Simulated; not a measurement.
# Transmission past a defect: SiC wire along [110], 2 atoms a period, H-terminated, vacancy of one edge or surface Si

Aim: how much does this defect scatter, and at which energies?

Calculated with an electronic-structure code; DFT PBE, plane waves, PAW; relaxation of a wire's period, in the first sound run; inputs show where later runs differ.

### 1. The structure

The cell holds 6 atoms: 4 H, 1 Si and 1 C. Its edges and angles: a = 9.390 Å, b = 9.200 Å, c = 3.097 Å, α = 90.0°, β = 90.0°, γ = 90.0°. Vacuum lies along a and b. The structure's axis is c.

Coordinates:

```cif
data_structure
_symmetry_space_group_name_H-M 'P 1'
_symmetry_Int_Tables_number 1
_cell_length_a 9.3900
_cell_length_b 9.2000
_cell_length_c 3.0971
_cell_angle_alpha 90.000
_cell_angle_beta 90.000
_cell_angle_gamma 90.000
_cell_volume 267.55
loop_
_atom_site_label
_atom_site_type_symbol
_atom_site_fract_x
_atom_site_fract_y
_atom_site_fract_z
_atom_site_occupancy
H1 H 0.36209 0.63049 0.00000 1
Si2 Si 0.45247 0.50003 0.00000 1
C3 C 0.56908 0.50003 0.50000 1
H4 H 0.63795 0.40063 0.50000 1
H5 H 0.63795 0.59943 0.50000 1
H6 H 0.36209 0.36957 0.00000 1
```

### 2. Relaxing the period

Band widths follow the bond lengths, so the wire is relaxed first. The atoms and the third cell vector are free; the box across stays fixed as vacuum. A Fermi-Dirac smearing is set since the result may be a metal. The pressure printed is a third of the stress's trace over the whole box, vacuum included; only the stress along the axis is relaxed.

The input, input.yaml:

```yaml
crystal:
  lattice:
    - [9.39, 0.0, 0.0]
    - [0.0, 9.2, 0.0]
    - [0.0, 0.0, 3.0971277016]
  atoms:
    - { symbol: H, position: [0.362087327, 0.630489125, 0.0] }
    - { symbol: Si, position: [0.452471235, 0.500027171, 0.0] }
    - { symbol: C, position: [0.569084653, 0.500027171, 0.5] }
    - { symbol: H, position: [0.637948583, 0.400627587, 0.5] }
    - { symbol: H, position: [0.637948583, 0.599426755, 0.5] }
    - { symbol: H, position: [0.362087327, 0.369565217, 0.0] }
kpoints:
  mp_grid: { grid: [1, 1, 26] }
scf:
  occupations: { method: fermi_dirac, width: 0.05 }
hamiltonian:
  xc: pbe
relax:
  cell: { fix: [a, b, alpha, beta, gamma] }
  max_steps: 60
```

Started as:

```sh
> dft run input.yaml --threads 4 --pin off --max-ram 16384MiB --backend cpu --events-out ev --progress --plain --runs-dir out
```

Numbers of over 12 decimals in the logs are rounded to 6 here.

Log:

```text
Engine: dft, aarch64-unknown-linux-gnu
Pseudopotentials: kind: paw
Pseudopotential: H, paw, valence charge 1, recommended cutoff 420 eV (normal), H.paw
Pseudopotential: Si, paw, valence charge 4, recommended cutoff 420 eV (normal), Si.paw
Pseudopotential: C, paw, valence charge 4, recommended cutoff 420 eV (normal), C.paw
Functional definition: PBE
  parameter kappa = 0.804
  parameter beta = 0.066725
  exchange = pbe_x(kappa = kappa, mu = beta*pi^2/3)
  correlation = pbe_c(beta = beta)
Crystal: 6 atoms, lattice volume = 267.555 Å³
Basis set: ecut = 420 eV, 5207 PW (Γ), exchange–correlation on 128×128×48 points (8 copies of the dense FFT grid, shifted against one another)
Bands: 12, of which v1, the nominal top of the filled ones, is band 6 counted from 1 (5 counted from 0)
Symmetry: 4 space group operations
Space group: Pmm2 (ITA 25), of the structure as read, at distance tolerance 6.4e-5 Å
k-points: 14 of 26
Non-local potential: H, projectors of the file, l = 0: 2, l = 1: 1
Non-local potential: Si, projectors of the file, l = 0: 2, l = 1: 2, l = 2: 2
Non-local potential: C, projectors of the file, l = 0: 2, l = 1: 2, l = 2: 1
PAW form: soft (Blöchl's): semilocal exchange-correlation on the pseudo side does not see the compensation charge
PAW one-centre angular grid: H, 110 points (default); XC on 64 Gauss nodes
PAW one-centre angular grid: Si, 110 points (default); XC on 64 Gauss nodes
PAW one-centre angular grid: C, 110 points (default); XC on 64 Gauss nodes
Initial density: superposition of atomic densities (neutral atoms: chi_scale 0, normalization atom), corrected by the library's trained network
Initial wavefunctions: pseudopotential atomic-orbital guess
Functional: x = pbe(κ = 0.804, μ = 0.219515), c = pbe(β = 0.066725)
SCF iter   1: F=—  HF=-950.869714 eV  |F-HF|=—  |Δ(HF+E_count)|=         —  Δρ=1.52e-3  dr2=7.18e-3  ethr=1.77e-3  ⟨swp⟩=6.6  Hψ=1385  notcnv=0
preconditioner: auto → Resta (q_TF=auto, 1.626 Å⁻¹)  ε∞=1.5  [insulator: Δε(μ)=4.459 eV  Ē_g=11.277 eV  σ=0.050 eV  W_gap=1.00  n_scr=20 (ndim 8)  ℏωp=7.9 eV  f_vac=0.683  D(μ)=0.00/eV (n_scr^D=0)  ε∞_Penn≈1.5  vacuum switching on, ρ_ref=9.2e-3 e/Å³]
SCF iter   2: F=—  HF=-950.876430 eV  |F-HF|=—  |Δ(HF+E_count)|=   6.72e-3  Δρ=6.27e-4  dr2=1.48e-3  ethr=5.98e-5  ⟨swp⟩=2.6  Hψ=392  notcnv=0  defer=25
SCF iter   3: F=—  HF=-950.879310 eV  |F-HF|=—  |Δ(HF+E_count)|=   2.88e-3  Δρ=1.88e-4  dr2=1.58e-4  ethr=1.23e-5  ⟨swp⟩=2.6  Hψ=267  notcnv=0  defer=25
SCF iter   4: F=—  HF=-950.879492 eV  |F-HF|=—  |Δ(HF+E_count)|=   1.82e-4  Δρ=5.60e-5  dr2=1.05e-5  ethr=1.32e-6  ⟨swp⟩=2.1  Hψ=269  notcnv=0  defer=25
SCF iter   5: F=—  HF=-950.879540 eV  |F-HF|=—  |Δ(HF+E_count)|=   4.81e-5  Δρ=1.44e-5  dr2=8.88e-7  ethr=8.78e-8  ⟨swp⟩=2.3  Hψ=254  notcnv=0  defer=25
SCF iter   6: F=—  HF=-950.879540 eV  |F-HF|=—  |Δ(HF+E_count)|=   2.32e-7  Δρ=7.24e-6  dr2=1.69e-7  ethr=8.33e-10  ⟨swp⟩=5.7  Hψ=554  notcnv=0
SCF iter   7: F=-950.879539 eV  HF=-950.879539 eV  |F-HF|=6.41e-10  |Δ(HF+E_count)|=   3.34e-8  Δρ=1.69e-6  dr2=8.04e-9  ethr=8.33e-10  ⟨swp⟩=5.0  Hψ=505  notcnv=0
SCF 1 converged in 7 iterations: F = -950.879539 eV  dr2 = 8.04e-9
  greatest PAW one-centre occupation: 0.643 electrons in one spin orbital (limit 2), on the C atom at site 2 (counted from 0), in its partial waves of l = 0
relax step   1: F+E_penalty+E_count = -950.87953949 eV  Δ(F+E_penalty+E_count) = +0.000e0 eV  max|allowed force component| = 1.416e0 eV/Å  Δτ_max = 0.0000 Å  P = -0.026 GPa  Ω = 267.555 Å³  fix = [a, b, alpha, beta, gamma]  reactions: a -0.402, b -0.076 GPa  (7 SCF iters, dr2 threshold 1.00e-7 eV, accepted)
Crystal: 6 atoms, lattice volume = 273.412 Å³
Basis set: ecut = 420 eV, 5379 PW (Γ), exchange–correlation on 128×128×48 points (8 copies of the dense FFT grid, shifted against one another)
Initial density: handed on by an earlier stage of this run
Initial wavefunctions: those handed on with the density
iter 1 solved again at ethr=1.29e-4 eV; its pass at ethr=3.10e-3 eV (dr2=1.55e-2 eV) is discarded
SCF iter   1: F=—  HF=-950.936927 eV  |F-HF|=—  |Δ(HF+E_count)|=         —  Δρ=2.69e-3  dr2=1.70e-2  ethr=1.29e-4  ⟨swp⟩=1.0  Hψ=1344  notcnv=0
preconditioner: auto → Resta (q_TF=auto, 1.620 Å⁻¹)  ε∞=1.5  [insulator: Δε(μ)=5.030 eV  Ē_g=11.313 eV  σ=0.050 eV  W_gap=1.00  n_scr=20 (ndim 8)  ℏωp=7.8 eV  f_vac=0.692  D(μ)=0.00/eV (n_scr^D=0)  ε∞_Penn≈1.5  vacuum switching on, ρ_ref=9.3e-3 e/Å³]
SCF iter   2: F=—  HF=-950.932919 eV  |F-HF|=—  |Δ(HF+E_count)|=   4.01e-3  Δρ=1.15e-3  dr2=2.64e-3  ethr=1.29e-4  ⟨swp⟩=2.2  Hψ=263  notcnv=0
SCF iter   3: F=—  HF=-950.932733 eV  |F-HF|=—  |Δ(HF+E_count)|=   1.87e-4  Δρ=3.45e-4  dr2=2.37e-4  ethr=2.20e-5  ⟨swp⟩=2.2  Hψ=261  notcnv=0
SCF iter   4: F=—  HF=-950.932757 eV  |F-HF|=—  |Δ(HF+E_count)|=   2.39e-5  Δρ=8.33e-5  dr2=2.13e-5  ethr=1.97e-6  ⟨swp⟩=2.0  Hψ=247  notcnv=0
SCF iter   5: F=—  HF=-950.932755 eV  |F-HF|=—  |Δ(HF+E_count)|=   1.34e-6  Δρ=2.56e-5  dr2=1.16e-6  ethr=1.77e-7  ⟨swp⟩=2.6  Hψ=232  notcnv=0
SCF iter   6: F=-950.932756 eV  HF=-950.932756 eV  |F-HF|=2.31e-8  |Δ(HF+E_count)|=   5.74e-7  Δρ=4.53e-6  dr2=4.04e-8  ethr=5.00e-9  ⟨swp⟩=4.9  Hψ=538  notcnv=0
SCF 2 converged in 6 iterations: F = -950.932756 eV  dr2 = 4.04e-8
  greatest PAW one-centre occupation: 0.647 electrons in one spin orbital (limit 2), on the C atom at site 2 (counted from 0), in its partial waves of l = 0
relax step   2: F+E_penalty+E_count = -950.93275598 eV  Δ(F+E_penalty+E_count) = -5.322e-2 eV  max|allowed force component| = 1.635e-1 eV/Å  Δτ_max = 0.0416 Å  P = -0.011 GPa  Ω = 273.412 Å³  energy of the carried Pulay correction = -1.907e-3 eV  fix = [a, b, alpha, beta, gamma]  reactions: a +0.048, b +0.056 GPa  (6 SCF iters, dr2 threshold 6.00e-7 eV, accepted)
Crystal: 6 atoms, lattice volume = 272.907 Å³
Basis set: ecut = 420 eV, 5343 PW (Γ), exchange–correlation on 128×128×48 points (8 copies of the dense FFT grid, shifted against one another)
iter 1 solved again at ethr=1.25e-5 eV; its pass at ethr=3.10e-3 eV (dr2=1.50e-3 eV) is discarded
SCF iter   1: F=—  HF=-950.936044 eV  |F-HF|=—  |Δ(HF+E_count)|=         —  Δρ=7.86e-4  dr2=1.64e-3  ethr=1.25e-5  ⟨swp⟩=1.6  Hψ=1213  notcnv=0
preconditioner: auto → Resta (q_TF=auto, 1.621 Å⁻¹)  ε∞=1.5  [insulator: Δε(μ)=5.094 eV  Ē_g=11.343 eV  σ=0.050 eV  W_gap=1.00  n_scr=20 (ndim 8)  ℏωp=7.8 eV  f_vac=0.685  D(μ)=0.00/eV (n_scr^D=0)  ε∞_Penn≈1.5  vacuum switching on, ρ_ref=9.3e-3 e/Å³]
SCF iter   2: F=—  HF=-950.935609 eV  |F-HF|=—  |Δ(HF+E_count)|=   4.35e-4  Δρ=3.12e-4  dr2=1.50e-4  ethr=1.25e-5  ⟨swp⟩=2.4  Hψ=255  notcnv=0
SCF iter   3: F=—  HF=-950.935626 eV  |F-HF|=—  |Δ(HF+E_count)|=   1.76e-5  Δρ=1.33e-4  dr2=2.33e-5  ethr=1.25e-6  ⟨swp⟩=2.7  Hψ=251  notcnv=0
SCF iter   4: F=—  HF=-950.935627 eV  |F-HF|=—  |Δ(HF+E_count)|=   1.19e-6  Δρ=2.19e-5  dr2=7.52e-7  ethr=1.94e-7  ⟨swp⟩=2.1  Hψ=252  notcnv=0
SCF iter   5: F=-950.935627 eV  HF=-950.935627 eV  |F-HF|=1.17e-8  |Δ(HF+E_count)|=   1.08e-7  Δρ=4.58e-6  dr2=4.22e-8  ethr=5.00e-9  ⟨swp⟩=4.9  Hψ=511  notcnv=0
SCF 3 converged in 5 iterations: F = -950.935627 eV  dr2 = 4.22e-8
relax step   3: F+E_penalty+E_count = -950.93562748 eV  Δ(F+E_penalty+E_count) = -2.871e-3 eV  max|allowed force component| = 4.302e-2 eV/Å  Δτ_max = 0.0105 Å  P = -0.032 GPa  Ω = 272.907 Å³  energy of the carried Pulay correction = -1.744e-3 eV  fix = [a, b, alpha, beta, gamma]  reactions: a -0.028, b +0.001 GPa  (5 SCF iters, dr2 threshold 6.00e-7 eV, accepted)
[...]
relax step   4: F+E_penalty+E_count = -950.93579109 eV  Δ(F+E_penalty+E_count) = -1.636e-4 eV  max|allowed force component| = 1.914e-2 eV/Å  Δτ_max = 0.0013 Å  P = -0.017 GPa  Ω = 272.677 Å³  energy of the carried Pulay correction = -1.670e-3 eV  fix = [a, b, alpha, beta, gamma]  reactions: a -0.027, b +0.007 GPa  (4 SCF iters, dr2 threshold 1.16e-7 eV, accepted)
[...]
relax step   5: F+E_penalty+E_count = -950.93583646 eV  Δ(F+E_penalty+E_count) = -4.537e-5 eV  max|allowed force component| = 2.904e-2 eV/Å  Δτ_max = 0.0011 Å  P = -0.000 GPa  Ω = 272.555 Å³  energy of the carried Pulay correction = -1.631e-3 eV  fix = [a, b, alpha, beta, gamma]  reactions: a -0.010, b +0.004 GPa  (5 SCF iters, dr2 threshold 2.29e-8 eV, accepted)
[...]
relax step   6: F+E_penalty+E_count = -950.93585785 eV  Δ(F+E_penalty+E_count) = -2.139e-5 eV  max|allowed force component| = 1.081e-3 eV/Å  Δτ_max = 0.0007 Å  P = -0.004 GPa  Ω = 272.530 Å³  energy of the carried Pulay correction = -1.623e-3 eV  fix = [a, b, alpha, beta, gamma]  reactions: a -0.017, b +0.007 GPa  (4 SCF iters, dr2 threshold 5.27e-8 eV, accepted)
Initial wavefunctions: pseudopotential atomic-orbital guess (no wavefunctions were taken with the density)
iter 1 solved again at ethr=1.62e-6 eV; its pass at ethr=3.10e-3 eV (dr2=1.95e-4 eV) is discarded
SCF iter   1: F=—  HF=-950.936396 eV  |F-HF|=—  |Δ(HF+E_count)|=         —  Δρ=8.46e-5  dr2=1.04e-6  ethr=1.62e-6  ⟨swp⟩=3.1  Hψ=1821  notcnv=0
eigensolver tolerance schedule: the retry pair's looser diagonalisation over-reported the residual by 186.03 of it (diagonalisation noise at 0.11 of the residual, at the tolerance the schedule requests for it); recorded, not acted on — ethr = c·dr2/N_el stays at c = 1.0e-1
preconditioner: auto → Resta (q_TF=auto, 1.621 Å⁻¹)  ε∞=1.5  [insulator: Δε(μ)=5.080 eV  Ē_g=11.348 eV  σ=0.050 eV  W_gap=1.00  n_scr=20 (ndim 8)  ℏωp=7.8 eV  f_vac=0.685  D(μ)=0.00/eV (n_scr^D=0)  ε∞_Penn≈1.5  vacuum switching on, ρ_ref=9.3e-3 e/Å³]
SCF iter   2: F=—  HF=-950.937374 eV  |F-HF|=—  |Δ(HF+E_count)|=   9.78e-4  Δρ=4.25e-5  dr2=2.49e-7  ethr=8.67e-9  ⟨swp⟩=2.4  Hψ=270  notcnv=0
SCF iter   3: F=—  HF=-950.937857 eV  |F-HF|=—  |Δ(HF+E_count)|=   4.82e-4  Δρ=7.03e-6  dr2=4.96e-8  ethr=2.08e-9  ⟨swp⟩=2.4  Hψ=291  notcnv=0
SCF iter   4: F=—  HF=-950.937874 eV  |F-HF|=—  |Δ(HF+E_count)|=   1.77e-5  Δρ=1.20e-6  dr2=2.44e-9  ethr=4.13e-10  ⟨swp⟩=2.3  Hψ=256  notcnv=0
SCF iter   5: F=—  HF=-950.937875 eV  |F-HF|=—  |Δ(HF+E_count)|=   1.03e-6  Δρ=1.92e-7  dr2=7.90e-11  ethr=2.03e-11  ⟨swp⟩=2.4  Hψ=251  notcnv=0
SCF iter   6: F=-950.937875 eV  HF=-950.937875 eV  |F-HF|=6.15e-10  |Δ(HF+E_count)|=  9.47e-10  Δρ=5.24e-8  dr2=5.67e-12  ethr=1.00e-12  ⟨swp⟩=5.1  Hψ=515  notcnv=0
SCF 7 converged in 6 iterations: F = -950.937875 eV  dr2 = 5.67e-12
relax step   7: F+E_penalty+E_count = -950.93787548 eV  Δ(F+E_penalty+E_count) = -2.018e-3 eV  max|allowed force component| = 2.175e-3 eV/Å  Δτ_max = 0.0000 Å  P = +0.005 GPa  Ω = 272.530 Å³  fix = [a, b, alpha, beta, gamma]  reactions: a -0.012, b +0.007 GPa  stress off target by 2.01e-2 GPa on what of the cell is left free  SCF on the basis re-selected at this cell (its energy is not comparable with the rows above)  (6 SCF iters)
basis re-selected at this cell: Δ(F+E_penalty+E_count) = -2.018e-3 eV, ΔP = +0.009 GPa vs the last step (what re-selecting the basis moved, of the pressure what is left beyond the Pulay correction that the steps carried, after the strain that the cell walked since its last selection, with what the two solves' SCF thresholds leave and, on support functions, any second-order correction that the steps lacked; it is no m [...]
SCF converged after 6 iterations
Free energy (F): -950.937875 eV
Harris-Foulkes:  -950.937875 eV  (|F-HF|=6.15e-10)
Internal energy: -950.937875 eV  (E = F + TS)
E sigma→0 (E₀):  -950.937875 eV
Fermi energy:    -2.425783 eV
--- Per-component energies (eV) ---
  E_band       = -110.667661
  E_kinetic    = 186.899775
  E_local      = -1114.459024  (includes V_loc(G=0)·N_el)
  E_nonlocal   = 59.157533
  E_hartree    = 461.335426
  E_xc         = -139.435766
  E_vxc        = -152.783380  (∫ρ·V_xc dr)
  E_paw        = -614.488838  (= ΣΔE_a)
  E_vpaw       = -12.148235  (= ΣTr[D̂ρ^β])
  E_aug_tail   = -0.005184  (compensation charges beyond the density's cutoff)
  E_ewald      = 210.058201
  E_smearing   = -0.000000  (= −TS)
  E_closure    = -0.000000  (closes the sum)
  Σ components = -950.937875   (vs F -950.937875, Δ=0.00e0)
--- Forces (eV/Å), atoms counted from 1 ---
  atom   1  H      0.00005787    -0.00034839    -0.00000000
  atom   2  Si    -0.00014829     0.00000000     0.00000000
  atom   3  C      0.00217489     0.00000000    -0.00000000
  atom   4  H     -0.00107081     0.00059369     0.00000000
  atom   5  H     -0.00107081    -0.00059369     0.00000000
  atom   6  H      0.00005787     0.00034839    -0.00000000
  max |Σ_I F_I| component: 7.18e-7 eV/Å
--- Stress (GPa, compression-positive) ---
       -0.012190       0.000000      -0.000000
        0.000000       0.006800      -0.000000
       -0.000000      -0.000000       0.020052
  P = ⅓ Tr σ = 0.0049 GPa (0.049 kbar)
--- Relaxed structure (6 steps of the walk, 6 accepted, 1 SCFs on fresh bases) ---
  F+E_penalty+E_count = -950.93787548 eV   max|allowed force component| = 2.175e-3 eV/Å   (the final SCF, on the basis selected at the relaxed cell)
  cell:  # Å, volume = 272.5300 Å³
    - [9.39, 0, 0]
    - [0, 9.2, 0]
    - [0, 0, 3.154720]
  atoms:
    - { symbol: H, position: [0.362525, 0.631398, 0] }
    - { symbol: Si, position: [0.456773, 0.500027171, -7.240124631985481e-19] }
    - { symbol: C, position: [0.566705, 0.500027171, 0.5] }
    - { symbol: H, position: [0.636550, 0.403786, 0.5] }
    - { symbol: H, position: [0.636550, 0.596268, 0.5] }
    - { symbol: H, position: [0.362525, 0.368656, 0] }
```

The job ended after 8.4 s (4 threads of Arm Neoverse V1, shared host; peak memory 0.45 GiB; 29 s of CPU time).

Step by step:

```csv
step,energy less that of the first step (eV),largest force component (eV/Å),pressure (GPa),volume (Å³)
1,0.0000,1.4161,-0.03,267.55
2,-0.0532,0.1635,-0.01,273.41
3,-0.0561,0.0430,-0.03,272.91
4,-0.0563,0.0191,-0.02,272.68
5,-0.0563,0.0290,0.00,272.55
6,-0.0563,0.0011,0.00,272.53
7*,-0.0583,0.0022,0.00,272.53
```

Relaxation steps marked * repeat the geometry before them on a plane-wave basis chosen anew for their cell, so energy and pressure can jump there.

The run keeps the 4 symmetry operations that it works with, so distortions that break them were not tested.

```csv
cell as run,before,after,change
c (Å),3.097,3.155,+1.9 %
```

The atoms that moved most (Å, along periodic axes as changes of fractional coordinates times the final cell, across vacuum about the mean position):

```csv
atom,dx,dy,dz,length
Si2,0.040,0.000,0.000,0.040
H4,-0.013,0.029,0.000,0.032
H5,-0.013,-0.029,0.000,0.032
C3,-0.022,0.000,0.000,0.022
H1,0.004,0.008,0.000,0.009
H6,0.004,-0.008,0.000,0.009
```

Final coordinates:

```xyz
6
Lattice="9.3900 0.0000 0.0000 0.0000 9.2000 0.0000 0.0000 0.0000 3.1547" Properties=species:S:1:pos:R:3
H     3.4041    5.8089    0.0000
Si    4.2891    4.6002    0.0000
C     5.3214    4.6002    1.5774
H     5.9772    3.7148    1.5774
H     5.9772    5.4857    1.5774
H     3.4041    3.3916    0.0000
```

Numbers from this step:

- cell length along the wire: 3.155 Å

The cell's length comes to 3.155 Å with spin left out.

(Part 1 of 4 ends here.)

[Logs are printed without paths, hosts, clocks, repeated set-up lines and the standing remarks that a program may print on its own settings, such as how far it seeks lower states.]

[Hosts, paths, dates, database ids (printed as entryN), source tags and the programs' standing remarks are cut or masked in the printed files.]
